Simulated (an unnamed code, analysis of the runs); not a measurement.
# Scatterers in a linear Hf chain, part 3 of 3

Wanted: T(E), conductance and thermopower of the chain with each of a few defects.

unnamed code; DFT PBE, plane waves, PAW; relaxation of a chain's period (the session's first sound run).

So far, conductance of the junction (G₀): step 5 (the open system, 12 atoms, defect one Hf replaced by Sb) 1.63; step 8 (the open system, 14 atoms, defect HH set into the chain) 0.494.

## (11) Transmission between the leads, 16 atoms, defect CCCC set into the chain

This step: DFT PBE, plane waves, PAW; transmission of a junction in a chain (unnamed code).

The input, input.yaml:

```yaml
crystal:
  lattice:
    - [7.5, 0.0, 0.0]
    - [0.0, 7.5, 0.0]
    - [0.0, 0.0, 36.5269100335]
  atoms:
    - { symbol: Hf, position: [0.5, 0.5, 0.0], spin: 0.06 }
    - { symbol: Hf, position: [0.5, 0.5, 0.071187037], spin: 0.06 }
    - { symbol: Hf, position: [0.5, 0.5, 0.142374074], spin: 0.06 }
    - { symbol: Hf, position: [0.5, 0.5, 0.213561112], spin: 0.06 }
    - { symbol: Hf, position: [0.5, 0.5, 0.2805397671], spin: 0.2 }
    - { symbol: Hf, position: [0.5, 0.5, 0.3583306099] }
    - { symbol: Hf, position: [0.5, 0.5, 0.4240599905] }
    - { symbol: Hf, position: [0.5, 0.5, 0.6438506236] }
    - { symbol: Hf, position: [0.5, 0.5, 0.7102414828] }
    - { symbol: Hf, position: [0.5, 0.5, 0.786438888], spin: 0.06 }
    - { symbol: Hf, position: [0.5, 0.5, 0.857625926], spin: 0.06 }
    - { symbol: Hf, position: [0.5, 0.5, 0.928812963], spin: 0.06 }
    - { symbol: C, position: [0.5, 0.5, 0.4813222338] }
    - { symbol: C, position: [0.5, 0.5, 0.5156301975] }
    - { symbol: C, position: [0.5, 0.5, 0.5522352856] }
    - { symbol: C, position: [0.5, 0.5, 0.5865530549] }
magnetization:
  spin_polarized: true
kpoints:
  mp_grid: { grid: [1, 1, 4] }
scf:
  occupations: { method: fermi_dirac, width: 0.05 }
hamiltonian:
  xc: pbe
output:
  transmission:
    e_range: [-2, 2]
    de: 0.035
    kmesh: [1, 1]
    reduced_basis: true
    leads: [[11, 0]]
  dos: { projected: true, e_range: [-4, 3] }
  write_potential: true
  write_density: true
  volumetric_format: npy
```

The run is started by

```sh
dft run input.yaml --threads 4 --pin off --max-ram 8192MiB --backend cpu --events-out ev --progress --plain --runs-dir out
```

Wall time 13 min (4 threads of Arm Neoverse N1, shared host); peak memory 6 GiB; 50 min of CPU time.

This step gave:

```yaml
energy_at_zero_smearing: -189606.3059 eV
total_moment: 3.637 μB
absolute_moment: 4.681 μB
transmission_at_the_energy_nearest_the_fermi_level_spin_up: 0.04605
transmission_at_the_energy_nearest_the_fermi_level_spin_down: 0.1149
step_of_the_lead_s_hamiltonian: 167 meV
conductance_of_the_junction: 0.08394 G₀
```

The transmission by energy, zero at the Fermi level:

| energy (eV) | spin up | spin down |
| --- | --- | --- |
| -2.000 | 1.0e-3 | 6.0e-4 |
| -1.790 | 0.00111 | 2.7e-4 |
| -1.615 | 5.8e-4 | 1.8e-4 |
| -1.405 | 0.219 | 1.3e-4 |
| -1.195 | 0.794 | 2.5e-5 |
| -0.985 | 1.56 | 1.54 |
| -0.950 | 1.58 | 1.68 |
| -0.880 | 1.40 | 1.82 |
| -0.810 | 1.23 | 1.59 |
| -0.600 | 1.19 | 0.941 |
| -0.390 | 0.609 | 0.145 |
| -0.215 | 0.145 | 0.0835 |
| -0.005 | 0.0461 | 0.115 |
| 0.205 | 0.0354 | 0.307 |
| 0.415 | 0.0712 | 0.454 |
| 0.590 | 0.325 | 0.275 |
| 0.765 | 1.03 | 0.214 |
| 0.800 | 0.971 | 0.227 |
| 1.010 | 0.00193 | 1.21 |
| 1.045 | 0.00210 | 1.36 |
| 1.185 | 0.00263 | 0.953 |
| 1.395 | 0.00267 | 0.00176 |
| 1.605 | 0.00148 | 0.00148 |
| 1.815 | 0.00103 | 9.8e-4 |

Table of open channels of the lead by energy, zero at the Fermi level:

| energy (eV) | spin up | spin down |
| --- | --- | --- |
| -2.000 | 1 | 1 |
| -1.790 | 1 | 1 |
| -1.615 | 3 | 1 |
| -1.405 | 3 | 1 |
| -1.195 | 3 | 1 |
| -0.985 | 4 | 3 |
| -0.810 | 4 | 4 |
| -0.600 | 4 | 4 |
| -0.390 | 4 | 4 |
| -0.215 | 4 | 4 |
| -0.005 | 5 | 4 |
| 0.205 | 6 | 5 |
| 0.415 | 6 | 6 |
| 0.590 | 6 | 6 |
| 0.800 | 6 | 6 |
| 1.010 | 4 | 6 |
| 1.185 | 4 | 6 |
| 1.395 | 4 | 4 |
| 1.605 | 3 | 4 |
| 1.815 | 3 | 3 |

Projected DOS an atom over height of the atomic layer and energy from the Fermi level. Layers: Hf Hf Hf Hf Hf Hf Hf C C C C Hf Hf Hf Hf Hf (hydrogen named only where alone); broadened by a Gaussian of 0.15 eV, since few k-points sample the long cell.

Ten even steps from '0' (0.00 states/eV) to '9' (4.69 states/eV), each cell a mean:
```
3433332211233343
5464554100145655
6655645000054665
5655645000064665
8695887000088969
7584765000056857
3342321000022423
4433422000032443
3424343000033353
4444354000045444
5454554000046445
3344432000023334
1112111000001011
1001010000001010
0000010200201000
0010012622621001
0010010200201001
1100110000001100
0000100000000100
0011100000000110
1111100000000111
1110000000000011
```
Columns: height of the atomic layer (Å) from 0 to 33.9 (not evenly spaced); rows upwards: energy from the Fermi level (eV) from -3.98 to 1.47.

The conductance is 0.0839 G₀, with 5 spin-up and 4 spin-down channels open in the lead. The lead's Hamiltonian steps by 167.0 meV, which the program calls too much for a lead. The largest term of the program's error estimate is 88 %.

## (12) Conductance and thermopower from T(E), 16 atoms

This step: Landauer integrals over the computed T(E), interpolated linearly between its energies (analysis of the runs above).

This step gave:

```
conductance at 300 K, interpolated from T(E) : 0.08419 G₀
thermopower at 300 K                         : -12.73 μV/K
Lorenz number over L0                        : 1.103
spin polarisation of the transmission        : -44.18 %
```

T(E) held rigid; rough near sharp steps of T(E). The conductance at 300 K by shift of the leads' level:

| shift of the leads' level (eV) | conductance at 300 K (G₀) |
| --- | --- |
| -1.55 | 0.00739 |
| -1.40 | 0.110 |
| -1.25 | 0.324 |
| -1.15 | 0.740 |
| -1.00 | 1.48 |
| -0.85 | 1.52 |
| -0.70 | 1.29 |
| -0.60 | 1.05 |
| -0.45 | 0.555 |
| -0.30 | 0.209 |
| -0.15 | 0.0928 |
| -0.05 | 0.0801 |
| 0.10 | 0.112 |
| 0.25 | 0.203 |
| 0.40 | 0.259 |
| 0.50 | 0.260 |
| 0.65 | 0.425 |
| 0.80 | 0.570 |
| 0.95 | 0.480 |
| 1.05 | 0.593 |
| 1.20 | 0.381 |
| 1.35 | 0.0112 |

T(E) held rigid; rough near sharp steps of T(E). Thermopower at 300 K against shift of the leads' level:

| shift of the leads' level (eV) | thermopower at 300 K (μV/K) |
| --- | --- |
| -1.55 | -240 |
| -1.45 | -93.6 |
| -1.40 | -58.3 |
| -1.30 | -55.5 |
| -1.25 | -55.4 |
| -1.15 | -58.8 |
| -1.10 | -40.0 |
| -1.00 | -13.3 |
| -0.90 | 3.14 |
| -0.85 | 9.07 |
| -0.75 | 6.74 |
| -0.70 | 7.51 |
| -0.60 | 22.9 |
| -0.55 | 28.8 |
| -0.45 | 38.7 |
| -0.35 | 50.8 |
| -0.30 | 51.4 |
| -0.20 | 36.9 |
| -0.15 | 24.5 |
| -0.05 | -1.43 |
| 0.00 | -12.7 |
| 0.10 | -27.8 |
| 0.15 | -30.1 |
| 0.25 | -23.2 |
| 0.35 | -7.50 |
| 0.40 | -1.39 |
| 0.50 | -6.41 |
| 0.55 | -19.5 |
| 0.65 | -32.5 |
| 0.70 | -22.0 |
| 0.80 | 8.71 |
| 0.90 | 5.11 |
| 0.95 | -10.4 |
| 1.05 | 0.382 |
| 1.10 | 15.4 |
| 1.20 | 55.5 |
| 1.25 | 128 |
| 1.35 | 318 |

The two levels move by half the bias each and T(E) is held rigid. Current from the zero-bias T(E) against bias:

| bias (V) | current from the zero-bias T(E) (μA) |
| --- | --- |
| 0.000 | 0 |
| 0.100 | 0.661 |
| 0.200 | 1.37 |
| 0.300 | 2.19 |
| 0.400 | 3.18 |
| 0.500 | 4.41 |
| 0.600 | 5.94 |
| 0.700 | 7.86 |
| 0.800 | 10.2 |
| 0.900 | 13.1 |
| 1.000 | 16.5 |
| 1.100 | 20.6 |
| 1.200 | 25.6 |
| 1.300 | 31.4 |
| 1.400 | 38.1 |
| 1.500 | 45.3 |
| 1.600 | 52.9 |
| 1.700 | 60.7 |
| 1.800 | 68.6 |
| 1.900 | 76.6 |
| 2.000 | 84.6 |

The thermopower is -12.7 μV/K. The Lorenz ratio is 1.10, where the Wiedemann-Franz law gives 1. Moving the level by up to 0.1 eV either way gives -28 to 11 μV/K.

## (13) A repeat with changed settings: output.transmission.temperature = 600.0

This step: DFT PBE, plane waves, PAW; transmission of a junction in a chain; changed: output.transmission.temperature = 600.0 (unnamed code).

System of this step: linear Hf chain, one Hf replaced by Sb. The cell holds 12 atoms: 11 Hf and 1 Sb. Its edges and angles: a = 7.500 Å, b = 7.500 Å, c = 30.555 Å, α = 90.0°, β = 90.0°, γ = 90.0°. Regions: held atoms, 7 atoms (7 Hf); free atoms, 5 atoms (4 Hf and 1 Sb). Vacuum lies along a and b. The structure's axis is c.

The atoms of the transmission run (one Hf replaced by Sb) are kept and the input is varied, to see whether the result depends on it. The ELF is not written this time.

The input, input.yaml:

```yaml
crystal:
  lattice:
    - [7.5, 0.0, 0.0]
    - [0.0, 7.5, 0.0]
    - [0.0, 0.0, 30.5549100335]
  atoms:
    - { symbol: Hf, position: [0.5, 0.5, 0.0], spin: 0.06 }
    - { symbol: Hf, position: [0.5, 0.5, 0.085100643], spin: 0.06 }
    - { symbol: Hf, position: [0.5, 0.5, 0.170201287], spin: 0.06 }
    - { symbol: Hf, position: [0.5, 0.5, 0.25530193], spin: 0.06 }
    - { symbol: Hf, position: [0.5, 0.5, 0.3371076843], spin: 0.08 }
    - { symbol: Hf, position: [0.5, 0.5, 0.4157711194], spin: 0.08 }
    - { symbol: Sb, position: [0.5, 0.5, 0.5] }
    - { symbol: Hf, position: [0.5, 0.5, 0.5842288806], spin: 0.08 }
    - { symbol: Hf, position: [0.5, 0.5, 0.6628923157], spin: 0.08 }
    - { symbol: Hf, position: [0.5, 0.5, 0.74469807], spin: 0.06 }
    - { symbol: Hf, position: [0.5, 0.5, 0.829798713], spin: 0.06 }
    - { symbol: Hf, position: [0.5, 0.5, 0.914899357], spin: 0.06 }
magnetization:
  spin_polarized: true
kpoints:
  mp_grid: { grid: [1, 1, 4] }
scf:
  occupations: { method: fermi_dirac, width: 0.05 }
hamiltonian:
  xc: pbe
output:
  transmission:
    e_range: [-2, 2]
    de: 0.035
    kmesh: [1, 1]
    reduced_basis: true
    leads: [[11, 0]]
    temperature: 600.0
  dos: { projected: true, e_range: [-4, 3] }
  write_potential: true
  write_density: true
  volumetric_format: npy
```

It took 6.5 min on 4 threads; peak memory 5.6 GiB.

Numbers from this step:

```
energy at zero smearing                                       : -179372.6386 eV
total moment                                                  : 3.350 μB
absolute moment                                               : 3.417 μB
transmission at the energy nearest the Fermi level, spin up   : 1.538
transmission at the energy nearest the Fermi level, spin down : 1.721
step of the lead's Hamiltonian                                : 72.1 meV
conductance of the junction                                   : 1.635 G₀
```

Transmission against energy, zero at the Fermi level:

| energy (eV) | spin up | spin down |
| --- | --- | --- |
| -2.000 | 0.833 | 0.878 |
| -1.790 | 0.847 | 0.828 |
| -1.615 | 0.843 | 0.747 |
| -1.405 | 1.38 | 0.599 |
| -1.195 | 1.74 | 1.77 |
| -0.985 | 2.80 | 1.89 |
| -0.810 | 2.61 | 2.44 |
| -0.705 | 2.52 | 2.58 |
| -0.600 | 2.43 | 2.40 |
| -0.390 | 2.23 | 1.87 |
| -0.215 | 1.95 | 1.69 |
| -0.005 | 1.54 | 1.72 |
| 0.205 | 1.24 | 1.79 |
| 0.415 | 1.12 | 1.63 |
| 0.590 | 1.11 | 1.30 |
| 0.800 | 0.942 | 0.941 |
| 1.010 | 0.606 | 0.757 |
| 1.185 | 0.455 | 0.595 |
| 1.395 | 0.475 | 0.465 |
| 1.605 | 0.891 | 0.361 |
| 1.745 | 0.881 | 0.982 |
| 1.815 | 0.870 | 0.936 |

The open channels of the lead by energy, zero at the Fermi level:

| energy (eV) | spin up | spin down |
| --- | --- | --- |
| -2.000 | 1 | 1 |
| -1.790 | 1 | 1 |
| -1.615 | 1 | 1 |
| -1.405 | 3 | 1 |
| -1.195 | 3 | 3 |
| -0.985 | 4 | 3 |
| -0.810 | 4 | 4 |
| -0.600 | 4 | 4 |
| -0.390 | 4 | 4 |
| -0.215 | 4 | 4 |
| -0.005 | 5 | 4 |
| 0.205 | 6 | 5 |
| 0.415 | 6 | 6 |
| 0.590 | 6 | 6 |
| 0.800 | 6 | 6 |
| 1.010 | 6 | 6 |
| 1.185 | 4 | 6 |
| 1.395 | 4 | 4 |
| 1.605 | 3 | 4 |
| 1.815 | 3 | 3 |

It took 6.5 min against 6.6 min for the run it varies, and the conductance is 1.63 G₀ against 1.63 G₀.

Side by side:

| quantity | this run | the run it varies | difference |
| --- | --- | --- | --- |
| conductance of the junction (G₀) | 1.6346 | 1.6286 | 0.00603 |

## (14) Outcome

```yaml
conductance_of_the_perfect_wire: 4.49 G₀
conductance_one_hf_replaced_by_sb: 1.63 G₀
thermopower_one_hf_replaced_by_sb: 2.99 μV/K
conductance_hh_set_into_the_chain: 0.494 G₀
thermopower_hh_set_into_the_chain: 3.93 μV/K
conductance_cccc_set_into_the_chain: 0.0839 G₀ (one error term of 88 %, so a rough value at best)
thermopower_cccc_set_into_the_chain: -12.7 μV/K (rough, as the conductance is)
spin_polarisation_of_t_at_the_fermi_level_cccc_set_into_the_chain: -44.2 %
```

What this shows: The lowest conductance comes with CCCC set into the chain (0.0839 G₀) and the highest with one Hf replaced by Sb (1.63 G₀). With one Hf replaced by Sb, 37 % of the conductance of that run's own lead (4.38 G₀) is left. With HH set into the chain, 11 % of the conductance of that run's own lead (4.57 G₀) is left, so it blocks most of the current. With CCCC set into the chain, 2 % of the conductance of that run's own lead (4.55 G₀) is left, so it blocks most of the current. Transport is coherent and elastic here: the atoms are frozen, so scattering by vibrations plays no part. The free region is short: held atoms still bear up to 1.5 eV/Å after a relaxation, and in that cell it isn't centred on the defect. Spin-orbit coupling is left out, which matters for the bands of heavy atoms. No search over magnetic orders was made; another may lie lower. In 4 runs the program finds the step of the lead's Hamiltonian too large, so longer leads may change the transmission. One term of the program's error estimate for a conductance, of a junction or of the perfect wire, reaches 88 % in this session. For the perfect chain only parallel moments were started; its antiparallel and spiral orders were not tested. The lead's cell of one atom keeps the chain straight and evenly spaced; a zigzag or dimerised form may lie lower.

[Logs are printed without paths, hosts, clocks, repeated set-up lines and the standing remarks that a program may print on its own settings, such as how far it seeks lower states.]

[Hosts, paths, dates, database ids (printed as entryN), source tags and the programs' standing remarks are cut or masked in the printed files.]
